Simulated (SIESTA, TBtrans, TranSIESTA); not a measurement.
# Rh chain with one bond drawn out by 2.0 Å: electron transport, part 4 of 4

Wanted: T(E) and the current-voltage curve of Rh chain with one bond drawn out by 2.0 Å. The current runs along the third cell vector; the first and last atoms are layers of the leads.

SIESTA 5.4.2, TranSIESTA 5.4.2 and TBtrans 5.4.2; PBE, numerical atomic orbitals (SZP), PseudoDojo norm-conserving files converted to PSML; Green functions with half-infinite leads (the session's first sound run).

So far, transmission at the Fermi level: step 4 (T(E) at 0 V, case first run) 0.405; step 8 (bias 0.5 V) 0.400; step 10 (bias 0.75 V) 0.394; step 11 (bias 1 V) 0.386; step 12 (bias 1.25 V) 0.374.

### 13. The open system under bias, bias 1.5 V

This step: PBE, numerical atomic orbitals (SZP), PseudoDojo norm-conserving files converted to PSML; open system by non-equilibrium Green functions (TranSIESTA 5.4.2).

The bias moves on to 1.5 V from the last converged density.

DEV.fdf

```
SystemLabel DEV
NumberOfAtoms 12
NumberOfSpecies 1
%block ChemicalSpeciesLabel
  1 45 Rh
%endblock ChemicalSpeciesLabel
LatticeConstant 1.0 Ang
%block LatticeVectors
  9.000000 0.000000 0.000000
  0.000000 9.000000 0.000000
  0.000000 0.000000 29.600000
%endblock LatticeVectors
AtomicCoordinatesFormat Ang
%block AtomicCoordinatesAndAtomicSpecies
  4.500000 4.500000 1.150000 1
  4.500000 4.500000 3.450000 1
  4.500000 4.500000 5.750000 1
  4.500000 4.500000 8.050000 1
  4.500000 4.500000 10.350000 1
  4.500000 4.500000 12.650000 1
  4.500000 4.500000 16.950000 1
  4.500000 4.500000 19.250000 1
  4.500000 4.500000 21.550000 1
  4.500000 4.500000 23.850000 1
  4.500000 4.500000 26.150000 1
  4.500000 4.500000 28.450000 1
%endblock AtomicCoordinatesAndAtomicSpecies
XC.Functional GGA
XC.Authors PBE
PAO.BasisSize SZP
PAO.EnergyShift 0.01 Ry
PAO.SplitNorm 0.15
Mesh.Cutoff 300 Ry
ElectronicTemperature 300 K
Spin non-polarized
MaxSCFIterations 120
SCF.MustConverge true
SCF.DM.Tolerance 0.002
SCF.H.Tolerance 0.03 eV
TS.SCF.DM.Tolerance 0.0001
TS.SCF.H.Tolerance 3.675e-04 Ry
SCF.Mixer.Method Pulay
SCF.Mixer.Weight 0.1
SCF.Mixer.History 4
WriteMullikenPop 1
%block kgrid.MonkhorstPack
  1 0 0 0.0
  0 1 0 0.0
  0 0 6 0.0
%endblock kgrid.MonkhorstPack
%block TS.Elecs
  Left
  Right
%endblock TS.Elecs
%block TS.Elec.Left
  HS ELEC.TSHS
  DM-init bulk
  chemical-potential Left
  semi-inf-direction -A3
  electrode-position 1
  bulk true
  Eta 0.0001 eV
  Out-of-core true
  tbt.Out-of-core false
%endblock TS.Elec.Left
%block TS.Elec.Right
  HS ELEC.TSHS
  DM-init bulk
  chemical-potential Right
  semi-inf-direction +A3
  electrode-position end -1
  bulk true
  Eta 0.0001 eV
  Out-of-core true
  tbt.Out-of-core false
%endblock TS.Elec.Right
%block TS.ChemPots
  Left
  Right
%endblock TS.ChemPots
%block TS.ChemPot.Left
  mu V/2
  contour.eq
    begin
      C-Left
      T-Left
    end
%endblock TS.ChemPot.Left
%block TS.Contour.C-Left
  part circle
  from -100.0 eV + V/2 to -10 kT + V/2
  points 40
  method g-legendre
%endblock TS.Contour.C-Left
%block TS.Contour.T-Left
  part tail
  from prev to inf
  points 10
  method g-fermi
%endblock TS.Contour.T-Left
%block TS.ChemPot.Right
  mu -V/2
  contour.eq
    begin
      C-Right
      T-Right
    end
%endblock TS.ChemPot.Right
%block TS.Contour.C-Right
  part circle
  from -100.0 eV - V/2 to -10 kT - V/2
  points 40
  method g-legendre
%endblock TS.Contour.C-Right
%block TS.Contour.T-Right
  part tail
  from prev to inf
  points 10
  method g-fermi
%endblock TS.Contour.T-Right
TS.Elecs.Neglect.Principal true
TS.Contours.Eq.Pole 2.5 eV
%block TS.Contours.nEq
  neq
%endblock TS.Contours.nEq
%block TS.Contour.nEq.neq
  part line
  from -|V|/2 - 5 kT to |V|/2 + 5 kT
  delta 0.02 eV
  method mid-rule
%endblock TS.Contour.nEq.neq
SaveElectrostaticPotential true
DM.UseSaveDM true
SolutionMethod transiesta
TS.Voltage 1.5 eV
TS.SCF.dQ.Converge false
TS.Contours.nEq.Eta 0.005 eV
```

Run with:

```console
> OMP_NUM_THREADS=1 mpirun -n 4 siesta DEV.fdf > main.scf1.5.out
```

Log:

```text
[...]
initatomlists: Number of atoms, orbitals, and projectors:     12   156   216
siesta: k-grid: Number of k-points = 4
ts: Voltage                                         =    1.5000 Volts
Attempting to read DM, EDM from TSDE file... Succeeded...
InitMesh: MESH = 96 x 96 x 320 = 2949120
[...]
iscf     Eharris(eV)        E_KS(eV)     FreeEng(eV)     dDmax    Ef(eV) dHmax(eV)
[...]
ts-scf:   49   -48321.175588   -48321.178753   -48321.178753  0.000221 -4.281704  0.007206
ts-q:    67.179    67.245     0.681    67.245     0.795 -0.999E-01
[...]
ts-q:    67.178    67.245     0.681    67.245     0.795 -0.100E+00
ts-scf:   52   -48321.178325   -48321.179174   -48321.179174  0.000063 -4.281704  0.000835
[...]
SCF Convergence by DM+H criterion
max |DM_out - DM_in|         :     0.0000630627
max |H_out - H_in|      (eV) :     0.0008351938
     Q(TS) - Q(dev)          :    -0.1003333401
SCF cycle converged after 52 iterations
Total charge                  [Q]  :    203.89967
Excess charge                [dQ]  : -1.00333E-01
siesta:         Total =  -38232.008442
siesta:         Fermi =      -4.281704
dhscf: Vacuum level (max, mean) =    0.832945   -0.205950 eV
Job completed
```

Elapsed: 63 s, on 4 MPI ranks of Arm Neoverse N1, shared host; peak memory 1.1 GiB.

Electrostatic, mean over the points within 1.5 Å of the atoms' projections. Potential energy less that at 0 V, bias 1.5 V against z:

```tsv
z (Å)	potential energy less that at 0 V, bias 1.5 V (eV)
0	0.750
1	0.703
2	0.651
3	0.593
4	0.532
5	0.470
6	0.414
7	0.387
8	0.346
9	0.247
10	0.136
11	-0.0777
12	0.296
13	0.672
14	0.225
15	-0.186
16	-0.573
17	-0.756
18	-0.616
19	-0.659
20	-0.667
21	-0.700
22	-0.690
23	-0.641
24	-0.620
25	-0.622
26	-0.637
27	-0.661
28	-0.692
29	-0.729
```

The open region is not held to a fixed charge; it ends 0.1 electron under neutrality, which is much: levels can be shifted. Over a third of the bias falls in the electrode layers or within 2 Å of them; a longer scattering region was not tried.

### 14. Transmission and current under bias, bias 1.5 V

This step: PBE, numerical atomic orbitals (SZP), PseudoDojo norm-conserving files converted to PSML; open system by non-equilibrium Green functions (TBtrans 5.4.2).

TBT.fdf

```
TS.Voltage 1.5 eV
%block TBT.k
  1 0 0 0.0
  0 1 0 0.0
  0 0 1 0.0
%endblock TBT.k
%block TBT.Contour.line
  from -2.0125 eV to 2.0125 eV
  delta 0.025 eV
  method mid-rule
%endblock TBT.Contour.line
TBT.T.Bulk true
TBT.DOS.Gf true
TBT.T.Eig 3
TBT.Elecs.Eta 0.0001 eV
TBT.DOS.A true
TBT.Current.Orb true
%include DEV.fdf
```

Run with:

```console
> OMP_NUM_THREADS=1 mpirun -n 4 tbtrans TBT.fdf > main.tbt1.5.out
```

Log:

```text
[set-up: chosen lines alone; mixer, timer, moment and ruler lines and repeats of a warning are left out throughout]
                           *  WELCOME TO TBtrans  *
reinit: Reading from file TBT.fdf
reinit: System Label: DEV
tbt: Number of transport k-points = 1
tbt: Electronic temperature (reference)             =  300.0000 K
tbt: Voltage                                        =    1.5000 Volts
tbt:           >> Electrodes <<
tbt: >> Left
tbt:   Chemical shift                               =    0.750000 eV
tbt:   Electronic temperature                       =  300.000000 K
[...]
tbt:   Chemical shift                               =   -0.750000 eV
tbt:   Electronic temperature                       =  300.000000 K
tbt:   Electrode self-energy imaginary Eta          =  0.1000E-03 eV
ts:              >> TBtrans contour <<
 Left principal cell is perfect!
 Right principal cell is perfect!
Region (4): [A]-device
  [ 5 -- 8 ]
  [ 1 -- 4 ]
  [ 5 -- 7 ]
  [ 9 -- 12 ]
  [ 6 -- 8 ]
Region (3): [TRI] device region
tbt: [memory] sum of electrode and sparse: 503.172 kB
tbt: Estimated file size of DEV.TBT.nc: 1.229 MB
[...]
Currents (ensure entire Fermi function window):
Left -> Right, V [V] / I [A]:  1.50000     V / 0.210410E-04 A
Left -> Right, V [V] / P [W]:  1.50000     V / -.119910E-04 W
```

Run time: 1.9 s. Hardware: 4 MPI ranks; peak memory 0.2 GiB.

One spin; bias 1.5 V. Transmission against energy, zero at the mean Fermi level:

energy (eV), transmission and a bar:
```
   -2.000      0.017 
   -1.800      0.032 #
   -1.600      0.047 #
   -1.400      0.065 ##
   -1.200      0.085 ###
   -1.000      0.110 ###
   -0.800      0.162 #####
   -0.675      0.661 ########################
   -0.600      0.030 
   -0.400      0.190 ######
   -0.200      0.275 ##########
    0.000      0.350 ############
    0.200      0.432 ###############
    0.400      0.512 ##################
    0.600      0.585 #####################
    0.800      0.633 #######################
    1.000      0.663 ########################
    1.200      0.688 #########################
    1.400      0.716 ##########################
    1.600      0.749 ###########################
    1.800      0.788 #############################
    2.000      0.826 ##############################
```

The current is 42.1 μA for both spins, so I/V is 0.362 G0. TBtrans prints one spin, half of that. By hand: Landauer's sum over the window from -0.75 to 0.75 eV: T at five even points is 0.202, 0.205, 0.350, 0.504, 0.623, Simpson's rule gives a mean of 0.363, and I ≈ 77.48 µS × 0.363 × 1.5 V = 42.2 μA, with sharp Fermi edges.

### 15. Side by side

The series side by side:

```tsv
bias (V)	current (A, both spins)
0.25	7.81e-6
0.5	1.55e-5
0.75	2.30e-5
1	3.05e-5
1.25	3.90e-5
1.5	4.21e-5
```

The runs together. The transmission by energy, zero at the mean Fermi level:

```tsv
energy (eV)	0.25	0.5	0.75	1	1.25	1.5
-2.000	0.0166	0.0165	0.0165	0.0164	0.0164	0.0174
-1.800	0.0195	0.0195	0.0195	0.0197	0.0244	0.0316
-1.600	0.0233	0.0236	0.0245	0.0355	0.0397	0.0472
-1.400	0.0294	0.0440	0.0499	0.0532	0.0563	0.0653
-1.200	0.0684	0.0692	0.0706	0.0723	0.0748	0.0852
-1.000	0.184	0.101	0.0952	0.0940	0.0951	0.110
-0.800	0.227	0.241	0.284	0.127	0.122	0.162
-0.600	0.266	0.269	0.279	0.313	0.228	0.0302
-0.400	0.308	0.307	0.307	0.308	0.310	0.190
-0.200	0.354	0.351	0.347	0.341	0.330	0.275
0.000	0.403	0.400	0.394	0.386	0.374	0.350
0.200	0.453	0.450	0.445	0.437	0.427	0.432
0.400	0.502	0.500	0.496	0.489	0.483	0.512
0.600	0.547	0.545	0.541	0.536	0.533	0.585
0.800	0.587	0.584	0.576	0.578	0.585	0.633
1.000	0.618	0.616	0.619	0.623	0.631	0.663
1.200	0.655	0.658	0.661	0.665	0.672	0.688
1.400	0.696	0.698	0.701	0.705	0.710	0.716
1.600	0.737	0.738	0.740	0.743	0.748	0.749
1.800	0.777	0.778	0.779	0.781	0.785	0.788
2.000	0.816	0.816	0.817	0.819	0.821	0.826
```

### 16. The I-V curve, case first run

This step: PBE, numerical atomic orbitals (SZP), PseudoDojo norm-conserving files converted to PSML; open system by non-equilibrium Green functions (SIESTA post-processed).

The currents of all voltages are gathered, beside the estimate that a fixed zero-bias T(E) would give.

Current through one cell, both spins against bias:

```tsv
bias (V)	self-consistent (μA)	from the zero-bias transmission (μA)
0.000	0	0
0.250	7.81	7.84
0.500	15.5	15.7
0.750	23.0	23.5
1.000	30.5	31.4
1.250	39.0	39.3
1.500	42.1	47.1
```

### 17. Self-consistent junction, 0 V: xc = "BLYP"

This step: BLYP, numerical atomic orbitals (SZP), PseudoDojo norm-conserving files converted to PSML; open system by non-equilibrium Green functions (TranSIESTA 5.4.2).

Changed here: functional BLYP. The functional moves the levels of the channel against the Fermi level. The pseudopotentials stay those of the first functional, a mismatch that the program tolerates. The electrode was run again at this level first.

DEV.fdf, as its differences from that of step 13:

```diff
@@ -28,3 +28,3 @@
 XC.Functional GGA
-XC.Authors PBE
+XC.Authors BLYP
 PAO.BasisSize SZP
@@ -35,3 +35,3 @@
 Spin non-polarized
-MaxSCFIterations 120
+MaxSCFIterations 200
 SCF.MustConverge true
@@ -40,6 +40,6 @@
 TS.SCF.DM.Tolerance 0.0001
-TS.SCF.H.Tolerance 3.675e-04 Ry
+TS.SCF.H.Tolerance 2.205e-04 Ry
 SCF.Mixer.Method Pulay
 SCF.Mixer.Weight 0.1
-SCF.Mixer.History 4
+SCF.Mixer.History 10
 WriteMullikenPop 1
@@ -134,3 +134,3 @@
 SolutionMethod transiesta
-TS.Voltage 1.5 eV
+TS.Voltage 0 eV
 TS.SCF.dQ.Converge false
```

Run with:

```console
> OMP_NUM_THREADS=1 mpirun -n 4 siesta DEV.fdf > main.v0.scf0.out
```

Log:

```text
[...]
initatomlists: Number of atoms, orbitals, and projectors:     12   156   216
siesta: k-grid: Number of k-points = 4
ts: Voltage                                         =    0.0000 Volts
Attempting to read DM, EDM from TSDE file... Failed...
Attempting to read DM from file... Failed...
InitMesh: MESH = 96 x 96 x 320 = 2949120
[...]
iscf     Eharris(eV)        E_KS(eV)     FreeEng(eV)     dDmax    Ef(eV) dHmax(eV)
[...]
ts-scf:   16   -48264.742163   -48264.755609   -48264.755609  0.000707 -4.197540  0.059121
[...]
ts-q:    67.147    67.254     0.790    67.254     0.790 -0.199E-01
ts-scf:   19   -48264.735149   -48264.736486   -48264.736486  0.000070 -4.197540  0.002616
[...]
SCF Convergence by DM+H criterion
max |DM_out - DM_in|         :     0.0000696700
max |H_out - H_in|      (eV) :     0.0026158309
     Q(TS) - Q(dev)          :    -0.0198894453
SCF cycle converged after 19 iterations
Total charge                  [Q]  :    203.98011
Excess charge                [dQ]  : -1.98894E-02
siesta:         Total =  -38202.783554
siesta:         Fermi =      -4.197540
dhscf: Vacuum level (max, mean) =    0.076867   -0.060283 eV
Job completed
```

Wall time 63 s (4 MPI ranks); peak memory 1 GiB.

Numbers from this step:

- excess charge of the open region: -0.0199 e

The open region is not held to a fixed charge; it ends 0.020 electron under neutrality, which is small.

### 18. T(E) at 0 V: xc = "BLYP"

This step: BLYP, numerical atomic orbitals (SZP), PseudoDojo norm-conserving files converted to PSML; open system by non-equilibrium Green functions (TBtrans 5.4.2).

TBT.fdf, as its differences from that of step 14:

```diff
@@ -1,2 +1,2 @@
-TS.Voltage 1.5 eV
+TS.Voltage 0 eV
 %block TBT.k
```

Run with:

```console
> OMP_NUM_THREADS=1 mpirun -n 4 tbtrans TBT.fdf > main.v0.tbt0.out
```

Log:

```text
[set-up: chosen lines alone; mixer, timer, moment and ruler lines and repeats of a warning are left out throughout]
                           *  WELCOME TO TBtrans  *
reinit: Reading from file TBT.fdf
reinit: System Label: DEV
tbt: Number of transport k-points = 1
tbt: Electronic temperature (reference)             =  300.0000 K
tbt: No applied bias
tbt:           >> Electrodes <<
tbt: >> Left
tbt:   Chemical shift                               =    0.000000 eV
tbt:   Electronic temperature                       =  300.000000 K
[...]
tbt:   Chemical shift                               =    0.000000 eV
tbt:   Electronic temperature                       =  300.000000 K
tbt:   Electrode self-energy imaginary Eta          =  0.1000E-03 eV
ts:              >> TBtrans contour <<
 Left principal cell is perfect!
 Right principal cell is perfect!
Region (4): [A]-device
  [ 5 -- 8 ]
  [ 1 -- 4 ]
  [ 5 -- 6 ]
  [ 9 -- 12 ]
  [ 7 -- 8 ]
Region (3): [TRI] device region
tbt: [memory] sum of electrode and sparse: 455.672 kB
tbt: Estimated file size of DEV.TBT.nc: 1.229 MB
[...]
Currents (ensure entire Fermi function window):
Left -> Right, V [V] / I [A]:  0.00000     V /  0.00000     A
Left -> Right, V [V] / P [W]:  0.00000     V /  0.00000     W
```

Run time: 1.9 s. Hardware: 4 MPI ranks; peak memory 0.21 GiB.

Numbers from this step:

| Property | Result |
| --- | --- |
| transmission at the Fermi level | 0.4092 |
| open channels of the lead | 5.989 |
| conductance | 0.4091 G₀ |
| thermopower | -4.016 μV/K |

One spin. The transmission by energy, zero at the Fermi level:

```tsv
energy (eV)	transmission
-2.000	0.0169
-1.900	0.0183
-1.800	0.0198
-1.700	0.0216
-1.600	0.0236
-1.500	0.0260
-1.400	0.0291
-1.300	0.0334
-1.200	0.0424
-1.100	0.138
-1.000	0.179
-0.900	0.207
-0.800	0.231
-0.700	0.254
-0.600	0.276
-0.500	0.297
-0.400	0.319
-0.300	0.342
-0.200	0.364
-0.100	0.387
0.000	0.409
0.100	0.432
0.200	0.454
0.300	0.475
0.400	0.496
0.500	0.516
0.600	0.535
0.700	0.553
0.800	0.570
0.900	0.585
1.000	0.599
1.100	0.612
1.200	0.629
1.300	0.648
1.400	0.666
1.500	0.685
1.600	0.704
1.700	0.723
1.800	0.741
1.900	0.760
2.000	0.778
```

The conductance is 0.409 G0, 1.1 % over that of the case first run.

### 19. The I-V curve, case functional BLYP

This step: BLYP, numerical atomic orbitals (SZP), PseudoDojo norm-conserving files converted to PSML; open system by non-equilibrium Green functions (SIESTA post-processed).

The current through one cell, both spins by bias:

```tsv
bias (V)	self-consistent (μA)	from the zero-bias transmission (μA)
0.000	0	0
0.250	7.90	7.92
0.500	15.6	15.8
```

### 20. What came out

```
conductance, first run            : 0.405 G₀
conductance, functional BLYP      : 0.409 G₀
current at 1.5 V, first run       : 42.1 μA
current at 0.5 V, functional BLYP : 15.6 μA
```

What this shows: The junction conducts 0.405 G0 at zero bias and carries 42.1 μA at 1.5 V. In the case first run the junction passes 7.2 % of what the lead's channels allow (their thermal mean is 5.60). At 1.5 V the self-consistent current is 0.89 times what the zero-bias transmission gives. The geometry stands as built, unrelaxed; at zero bias the first case bears forces up to 1.1 eV/Å on atoms away from the electrode layers. No spin polarisation was allowed, although thin structures of Rh can carry moments. The leads are evenly spaced chains of single atoms, an idealisation: real ones can dimerise or buckle, and some carry moments. Of the session's 24 records, 7 are not shown: repeated electrode runs and relaxations, cycles of the same form as earlier ones, some side tests of settings, or summaries that rest on unsound runs.

[Logs are printed without paths, hosts, clocks, repeated set-up lines and the standing remarks that a program may print on its own settings, such as how far it seeks lower states.]

[Hosts, paths, dates, database ids (printed as entryN), source tags and the programs' standing remarks are cut or masked in the printed files.]

[The hand estimate by Mott's formula is printed only where it lies within 25 % of the full integral.]
